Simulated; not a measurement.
## LiH (001) on Al(100): work function and capacitance

Wanted: Δφ, ε and EOT of LiH (001) on Al(100).

Main program and level: unnamed code; plane-wave DFT, PBE-D3(BJ), built-in PAW (set soft_1); PAW set soft_1, in the first sound run; inputs show where later runs differ.

Most raw output is cut from this account.

### Step 1. The structure

The cell holds 4 atoms: 4 Al. Its edges and angles: a = 2.885 Å, b = 2.885 Å, c = 24.039 Å, α = 90.0°, β = 90.0°, γ = 90.0°. Vacuum lies along c.

### Step 2. The bare metal

The metal alone, strained to the film's lattice, gives the work function from which the change is counted. The dipole correction removes the false field that a one-sided slab makes across the periodic vacuum, so each face gets a flat vacuum level of its own.

Contents of input.yaml:

```yaml
crystal:
  lattice:
    - [2.88499567, 0.0, 0.0]
    - [0.0, 2.88499567, 0.0]
    - [0.0, 0.0, 24.0392383477]
  atoms:
    - { symbol: Al, position: [0.5, 0.5, 0.3743879016] }
    - { symbol: Al, position: [0.0, 0.0, 0.4581293005] }
    - { symbol: Al, position: [0.5, 0.5, 0.5418706995] }
    - { symbol: Al, position: [0.0, 0.0, 0.6256120984] }
kpoints:
  mp_grid: { grid: [12, 12, 1] }
hamiltonian:
  xc: pbe
  dispersion: d3bj
  pseudopotentials: { kind: paw, paw: { folder: soft_1 } }
scf:
  occupations: { method: fermi_dirac, width: 0.1 }
  convergence: { dr2_threshold: 1.0e-09 }
efield:
  axis: 3
  dipole_correction: true
  ramp_position: 0.97
  ramp_width: 0.06
relax:
  f_tol: 0.01
  max_steps: 90
  constraints: [{ sites: [0, 1] }]
output:
  write_potential: true
  write_density: true
  volumetric_format: npy
```

The run is started by

```sh
> dft run input.yaml --threads 2 --pin off --max-ram 3072MiB --backend cpu --events-out ev --progress --plain --runs-dir out
```

The job ended after 22 s (2 threads of Arm Neoverse N1, shared host; peak memory 0.37 GiB; 41 s of CPU time).

Relaxation path:

```csv
step,energy less that of the first step (eV),largest force component (eV/Å)
1,0.0000,0.1519
2,-0.0046,0.0589
3,-0.0055,0.0042
```

Forces are held to the 8 operations that the run works with; a distortion that breaks them can't arise in this run.

The atoms that moved most (Å):

```
atom     dx     dy      dz  length
 Al4  0.000  0.000  -0.065   0.065
 Al3  0.000  0.000  -0.062   0.062
```

The relaxed structure:

```xyz
4
Lattice="2.8850 0.0000 0.0000 0.0000 2.8850 0.0000 0.0000 0.0000 24.0392" Properties=species:S:1:pos:R:3
Al    1.4425    1.4425    9.0000
Al    0.0000    0.0000   11.0131
Al    1.4425    1.4425   12.9643
Al    0.0000    0.0000   14.9742
```

This step gave:

```yaml
energy_at_zero_smearing: -2149.9690 eV
work_function_upper_face: 4.306 eV
dipole_along_the_normal: -3.79e-5 e·Å
```

Running mean over 2.013 and then 2.04 Å of the planar mean; the ramp of the sawtooth is left out. The electron's electrostatic potential energy less the Fermi level by z:

| z (Å) | electron's electrostatic potential energy less the Fermi level (eV) |
| --- | --- |
| 3.0 | 4.31 |
| 3.5 | 4.31 |
| 4.0 | 4.30 |
| 4.5 | 4.30 |
| 5.0 | 4.29 |
| 5.5 | 4.26 |
| 6.0 | 4.14 |
| 6.5 | 3.76 |
| 7.0 | 2.90 |
| 7.5 | 1.54 |
| 8.0 | -0.177 |
| 8.5 | -1.83 |
| 9.0 | -3.04 |
| 9.5 | -3.75 |
| 10.0 | -4.01 |
| 10.5 | -4.09 |
| 11.0 | -4.15 |
| 11.5 | -4.19 |
| 12.0 | -4.21 |
| 12.5 | -4.19 |
| 13.0 | -4.15 |
| 13.5 | -4.10 |
| 14.0 | -4.01 |
| 14.5 | -3.73 |
| 15.0 | -3.00 |
| 15.5 | -1.76 |
| 16.0 | -0.0852 |
| 16.5 | 1.62 |
| 17.0 | 2.95 |
| 17.5 | 3.79 |
| 18.0 | 4.15 |
| 18.5 | 4.26 |
| 19.0 | 4.29 |
| 19.5 | 4.30 |
| 20.0 | 4.31 |
| 20.5 | 4.31 |
| 21.0 | 4.31 |

The relaxation took 3 steps and lowered the energy by 0.0055 eV; the largest force on the free atoms ends at 0.0042 eV/Å.

The work function of the upper face is 4.31 eV.

### Step 3. Film on the metal, relaxed, 6 atoms, units 1

System of this step: 1 unit of LiH (001) on Al(100). The cell holds 6 atoms: 4 Al, 1 Li and 1 H. Its edges and angles: a = 2.885 Å, b = 2.885 Å, c = 26.039 Å, α = 90.0°, β = 90.0°, γ = 90.0°. Regions: metal, 4 atoms (4 Al); film, 2 atoms (1 Li and 1 H). Vacuum lies along c.

The structure is relaxed first, because levels and dipoles at a surface follow the positions of the outer atoms.

input.yaml, the sections that differ from step 2:

```yaml
crystal:
  lattice:
    - [2.88499567, 0.0, 0.0]
    - [0.0, 2.88499567, 0.0]
    - [0.0, 0.0, 26.0392383477]
  atoms:
    - { symbol: Al, position: [0.5, 0.5, 0.3456322293] }
    - { symbol: Al, position: [0.0, 0.0, 0.4229416891] }
    - { symbol: Al, position: [0.5, 0.5, 0.5002511488] }
    - { symbol: Al, position: [0.0, 0.0, 0.5775606086] }
    - { symbol: Li, position: [0.5, 0.5, 0.6543677707] }
    - { symbol: H, position: [0.0, 0.0, 0.6543677707] }
# kpoints, hamiltonian, scf, efield, relax, output: as in step 2
```

The job ended after 38 s (2 threads; peak memory 0.41 GiB).

Relaxation path:

```csv
step,energy less that of the first step (eV),largest force component (eV/Å)
1,0.0000,0.2429
2,-0.0154,0.1064
3,-0.0190,0.0935
4,-0.0211,0.0035
```

Forces are held to the 8 operations that the run works with; a distortion that breaks them can't arise in this run.

The atoms that moved most (Å):

```csv
atom,dx,dy,dz,length
H6,0.000,0.000,0.160,0.160
Li5,0.000,0.000,0.094,0.094
Al4,0.000,0.000,-0.044,0.044
Al3,0.000,0.000,-0.042,0.042
```

This step gave:

```
energy at zero smearing        : -2371.4891 eV
work function, upper face      : 3.136 eV
work function, lower face      : 4.388 eV
dipole along the normal        : 0.05758 e·Å
step between the vacuum levels : -1.252 eV
```

Running mean over 2.013 and then 2.04 Å of the planar mean; the ramp of the sawtooth is left out. Table of electron's electrostatic potential energy less the Fermi level by z:

```
z (Å)  electron's electrostatic potential energy less the Fermi level (eV)
  3.5                                                                 4.39
  4.0                                                                 4.39
  4.5                                                                 4.38
  5.0                                                                 4.37
  5.5                                                                 4.34
  6.0                                                                 4.22
  6.5                                                                 3.85
  7.0                                                                 2.98
  7.5                                                                 1.62
  8.0                                                               -0.105
  8.5                                                                -1.77
  9.0                                                                -3.00
  9.5                                                                -3.71
 10.0                                                                -3.97
 10.5                                                                -4.04
 11.0                                                                -4.08
 11.5                                                                -4.10
 12.0                                                                -4.12
 12.5                                                                -4.11
 13.0                                                                -4.08
 13.5                                                                -4.05
 14.0                                                                -4.01
 14.5                                                                -3.86
 15.0                                                                -3.55
 15.5                                                                -3.30
 16.0                                                                -3.03
 16.5                                                                -2.74
 17.0                                                                -2.40
 17.5                                                                -1.52
 18.0                                                               -0.239
 18.5                                                                 1.05
 19.0                                                                 2.17
 19.5                                                                 2.81
 20.0                                                                 3.03
 20.5                                                                 3.10
 21.0                                                                 3.12
 21.5                                                                 3.13
 22.0                                                                 3.14
 22.5                                                                 3.14
 23.0                                                                 3.14
```

The relaxation took 4 steps and lowered the energy by 0.021 eV; the largest force on the free atoms ends at 0.0035 eV/Å.

The work function is now 3.14 eV, -1.17 eV from the bare metal.

### Step 4. Atoms held, 6 atoms, units 1, field 0.1 V/Å

A sawtooth potential applies the field, turning back in the middle of the vacuum. With the dipole correction the typed value is the field outside the slab. The induced dipole is small, so the SCF threshold is tight.

input.yaml, the sections that differ from step 3:

```yaml
crystal:
  lattice:
    - [2.88499567, 0.0, 0.0]
    - [0.0, 2.88499567, 0.0]
    - [0.0, 0.0, 26.0392383477]
  atoms:
    - { symbol: Al, position: [0.5, 0.5, 0.3456322293] }
    - { symbol: Al, position: [0.0, 0.0, 0.4229416891] }
    - { symbol: Al, position: [0.5, 0.5, 0.4986528328] }
    - { symbol: Al, position: [0.0, 0.0, 0.5758547786] }
    - { symbol: Li, position: [0.5, 0.5, 0.6579671845] }
    - { symbol: H, position: [0.0, 0.0, 0.6605113739] }
scf:
  occupations: { method: fermi_dirac, width: 0.1 }
  convergence: { dr2_threshold: 1.0e-10 }
efield:
  axis: 3
  dipole_correction: true
  ramp_position: 0.9644
  ramp_width: 0.0774
  amplitude: 0.1
# kpoints, hamiltonian, output: as in step 3
# relax: removed
```

It took 15 s on 2 threads; peak memory 0.38 GiB; 24 s of CPU time.

This step gave:

```yaml
energy_at_zero_smearing: -2371.4975 eV
dipole_along_the_normal: 0.1090 e·Å
```

The dipole is 0.109 e·Å.

### Step 5. Single point, 6 atoms, units 1, field -0.1 V/Å

Changes to input.yaml since step 4:

```diff
@@ -26,3 +26,3 @@
   ramp_width: 0.0774
-  amplitude: 0.1
+  amplitude: -0.1
 output:
```

The job ended after 13 s (2 threads; peak memory 0.38 GiB; 24 s of CPU time).

This step gave:

```yaml
energy_at_zero_smearing: -2371.4861 eV
dipole_along_the_normal: 0.005978 e·Å
```

The dipole is 0.00598 e·Å.

### Step 6. Film on the metal, relaxed, 8 atoms, units 2

System of this step: 2 units of LiH (001) on Al(100). The cell holds 8 atoms: 4 Al, 2 Li and 2 H. Cell: a = 2.885 Å, b = 2.885 Å, c = 28.079 Å, α = 90.0°, β = 90.0°, γ = 90.0°. Regions: metal, 4 atoms (4 Al); film, 4 atoms (2 Li and 2 H). Vacuum lies along c.

The next thickness, treated alike, to see whether the work function has settled and what the added layers screen.

Contents of input.yaml:

```yaml
crystal:
  lattice:
    - [2.88499567, 0.0, 0.0]
    - [0.0, 2.88499567, 0.0]
    - [0.0, 0.0, 28.0792383477]
  atoms:
    - { symbol: Al, position: [0.5, 0.5, 0.3205215145] }
    - { symbol: Al, position: [0.0, 0.0, 0.3922143227] }
    - { symbol: Al, position: [0.5, 0.5, 0.4639071309] }
    - { symbol: Al, position: [0.0, 0.0, 0.5355999391] }
    - { symbol: Li, position: [0.5, 0.5, 0.6068269423] }
    - { symbol: H, position: [0.0, 0.0, 0.6068269423] }
    - { symbol: Li, position: [0.0, 0.0, 0.6794784855] }
    - { symbol: H, position: [0.5, 0.5, 0.6794784855] }
kpoints:
  mp_grid: { grid: [12, 12, 1] }
hamiltonian:
  xc: pbe
  dispersion: d3bj
  pseudopotentials: { kind: paw, paw: { folder: soft_1 } }
scf:
  occupations: { method: fermi_dirac, width: 0.1 }
  convergence: { dr2_threshold: 1.0e-09 }
efield:
  axis: 3
  dipole_correction: true
  ramp_position: 0.97
  ramp_width: 0.06
relax:
  f_tol: 0.01
  max_steps: 90
  constraints: [{ sites: [0, 1] }]
output:
  dos: { projected: true, e_range: [-8, 6] }
  bader: true
  write_potential: true
  write_density: true
  volumetric_format: npy
  elf: true
```

The job ended after 92 s (2 threads; peak memory 0.43 GiB).

Relaxation path:

```csv
step,energy less that of the first step (eV),largest force component (eV/Å)
1,0.0000,0.2588
2,-0.0141,0.2062
3,-0.0284,0.0859
4,-0.0315,0.0089
5,-0.0316,0.0013
```

Forces are held to the 8 operations that the run works with; a distortion that breaks them can't arise in this run.

The atoms that moved most (Å):

| atom | dx | dy | dz | length |
| --- | --- | --- | --- | --- |
| H6 | 0.000 | 0.000 | 0.192 | 0.192 |
| Li5 | 0.000 | 0.000 | 0.175 | 0.175 |
| H8 | 0.000 | 0.000 | 0.140 | 0.140 |
| Li7 | 0.000 | 0.000 | 0.102 | 0.102 |
| Al3 | 0.000 | 0.000 | -0.042 | 0.042 |
| Al4 | 0.000 | 0.000 | -0.037 | 0.037 |

The relaxed structure:

```cif
data_structure
_symmetry_space_group_name_H-M 'P 1'
_symmetry_Int_Tables_number 1
_cell_length_a 2.8850
_cell_length_b 2.8850
_cell_length_c 28.0792
_cell_angle_alpha 90.000
_cell_angle_beta 90.000
_cell_angle_gamma 90.000
_cell_volume 233.71
loop_
_atom_site_label
_atom_site_type_symbol
_atom_site_fract_x
_atom_site_fract_y
_atom_site_fract_z
_atom_site_occupancy
Al1 Al 0.50000 0.50000 0.32052 1
Al2 Al 0.00000 0.00000 0.39221 1
Al3 Al 0.50000 0.50000 0.46240 1
Al4 Al 0.00000 0.00000 0.53427 1
Li5 Li 0.50000 0.50000 0.61306 1
H6 H 0.00000 0.00000 0.61367 1
Li7 Li 0.00000 0.00000 0.68310 1
H8 H 0.50000 0.50000 0.68446 1
```

Numbers from this step:

```yaml
energy_at_zero_smearing: -2593.1426 eV
work_function_upper_face: 2.959 eV
work_function_lower_face: 4.389 eV
dipole_along_the_normal: 0.06576 e·Å
step_between_the_vacuum_levels: -1.430 eV
```

The density of states has structure finer than the step of the table below, so its rows give means over 0.5 eV, whole bins alone (the curve runs from -8 to 2 eV). Peaks (eV: height): -4.67: 3.26, -3.79: 3.04, -3.09: 2.81, -0.88: 3.42, -0.56: 3.21, 1.05: 2.61, 1.51: 2.88.

Table of density of states by energy, zero at the Fermi level; means over each step:

```csv
energy (eV),density of states (states/eV a cell)
-7.5,0.990
-7.0,1.18
-6.5,1.34
-6.0,1.79
-5.5,1.81
-5.0,1.50
-4.5,2.33
-4.0,2.38
-3.5,2.22
-3.0,2.54
-2.5,2.22
-2.0,1.74
-1.5,1.53
-1.0,2.41
-0.5,2.19
0.0,1.56
0.5,1.89
1.0,2.39
1.5,2.44
```

Projected DOS per atom over height of the atomic layer and energy from the Fermi level. Layers: Al Al Al Al LiH LiH from below.

Ten even steps from '0' (0.001 states/eV) to '9' (0.627 states/eV), each cell a mean:
```
746510
878700
967900
754700
644500
867800
977910
643600
654501
755512
967613
555424
444527
444524
566722
333421
444531
355521
344510
344410
343410
233200
```
Columns: height of the atomic layer (Å) from 9 to 19.2 (not evenly spaced); rows upwards: energy from the Fermi level (eV) from -7.95 to 1.95.

ELF in the ca plane at fractional y = 0.000, with atoms of Al and H and Li within 0.2 Å of it. It is the smooth field of the valence electrons, not physical close to the nuclei.

Ten even steps from '0' (0.00 × 1e-1) to '9' (9.96 × 1e-1), each cell a mean:
```
12223440103532234301145799982177100000000000
34444554235543345543454589961010000000000000
56655566566555555667763245521000000000000000
67766556655555555567763111110111110000000000
66665566665555555667763123211011100000000000
45555565456544445655654368751000000000000000
23333552014543335411245699982044000000000000
11123430412532234205136799982399300000000000
```
Columns run along c (16.0 Å, from fractional 0.29 to 0.86 of the cell), rows up along a (2.9 Å). Atoms in or near the plane, at fractional coordinates: Al at (0.39, 0.00), Al at (0.53, 0.00), H at (0.61, 0.00), Li at (0.68, 0.00).

Electrostatic potential energy in the ca plane at fractional y = 0.000, with atoms of Al and H and Li within 0.2 Å of it. With pseudopotentials it is smooth inside the atoms' cores, unlike the true potential.

Ten even steps from '0' (-18 eV) to '9' (4 eV), each cell a mean:
```
99998614851589986158416851487100378999999999
99988741113788887311147888898633689999999999
98888875457888888754578999999888899999999999
98888887778888888887889998999999999999999999
98888887668888888876788999999888999999999999
99888862125788888521258998998766789999999999
99998722521689986225226874787300479999999999
99998606971589985179615830286100278999999999
```
Columns run along c (16.0 Å, from fractional 0.29 to 0.86 of the cell; values clipped at the 3rd and 97th percentile), rows up along a (2.9 Å). Atoms in or near the plane, at fractional coordinates: Al at (0.39, 0.00), Al at (0.53, 0.00), H at (0.61, 0.00), Li at (0.68, 0.00).

Valence density in the ca plane at fractional y = 0.000, with atoms of Al and H and Li within 0.2 Å of it. It is the smooth field of the valence electrons, not physical close to the nuclei.

Values in e/Å³, 5 rows by 16 columns, each cell a mean:
```
0.1 0.1 0.2 0.1 0.2 0.1 0.2 0.1 0.3 0.5 0.4 1.7 0.0 0.0 0.0 0.0
0.1 0.2 0.2 0.2 0.2 0.2 0.2 0.2 0.1 0.1 0.1 0.1 0.0 0.0 0.0 0.0
0.1 0.2 0.2 0.2 0.2 0.2 0.2 0.2 0.1 0.1 0.1 0.1 0.0 0.0 0.0 0.0
0.1 0.2 0.2 0.2 0.2 0.2 0.2 0.2 0.1 0.2 0.1 0.1 0.0 0.0 0.0 0.0
0.1 0.1 0.1 0.1 0.2 0.1 0.1 0.1 0.3 0.8 0.8 3.2 0.0 0.0 0.0 0.0
```
Columns run along c (16.0 Å, from fractional 0.29 to 0.86 of the cell), rows up along a (2.9 Å). Atoms in or near the plane, at fractional coordinates: Al at (0.39, 0.00), Al at (0.53, 0.00), H at (0.61, 0.00), Li at (0.68, 0.00).

The relaxation took 5 steps and lowered the energy by 0.032 eV; the largest force on the free atoms ends at 0.0013 eV/Å.

The work function is now 2.96 eV, -1.35 eV from the bare metal.

### Step 7. Single point, 8 atoms, units 2, field 0.1 V/Å

Contents of input.yaml:

```yaml
crystal:
  lattice:
    - [2.88499567, 0.0, 0.0]
    - [0.0, 2.88499567, 0.0]
    - [0.0, 0.0, 28.0792383477]
  atoms:
    - { symbol: Al, position: [0.5, 0.5, 0.3205215145] }
    - { symbol: Al, position: [0.0, 0.0, 0.3922143227] }
    - { symbol: Al, position: [0.5, 0.5, 0.4624044075] }
    - { symbol: Al, position: [0.0, 0.0, 0.5342747039] }
    - { symbol: Li, position: [0.5, 0.5, 0.6130636579] }
    - { symbol: H, position: [0.0, 0.0, 0.6136669689] }
    - { symbol: Li, position: [0.0, 0.0, 0.6830980716] }
    - { symbol: H, position: [0.5, 0.5, 0.6844577137] }
kpoints:
  mp_grid: { grid: [12, 12, 1] }
hamiltonian:
  xc: pbe
  dispersion: d3bj
  pseudopotentials: { kind: paw, paw: { folder: soft_1 } }
scf:
  occupations: { method: fermi_dirac, width: 0.1 }
  convergence: { dr2_threshold: 1.0e-10 }
efield:
  axis: 3
  dipole_correction: true
  ramp_position: 0.9673
  ramp_width: 0.0715
  amplitude: 0.1
output:
  write_potential: true
  write_density: true
  volumetric_format: npy
```

Run time: 19 s. Hardware: 2 threads; peak memory 0.41 GiB.

The dipole is 0.124 e·Å.

### Step 8. Single point, 8 atoms, units 2, field -0.1 V/Å

Changes to input.yaml since step 7:

```diff
@@ -28,3 +28,3 @@
   ramp_width: 0.0715
-  amplitude: 0.1
+  amplitude: -0.1
 output:
```

The job ended after 19 s (2 threads; peak memory 0.42 GiB).

The dipole is 0.00728 e·Å.

(Part 1 of 2 ends here.)

[Logs are printed without paths, hosts, clocks, repeated set-up lines and the standing remarks that a program may print on its own settings, such as how far it seeks lower states.]

[Hosts, paths, dates, database ids (printed as entryN), source tags and the programs' standing remarks are cut or masked in the printed files.]

[Maps of the electrostatic potential energy from the program leave out the sawtooth potential of an applied field or a dipole correction, so their vacuum need not be flat; planar profiles and work functions include it.]
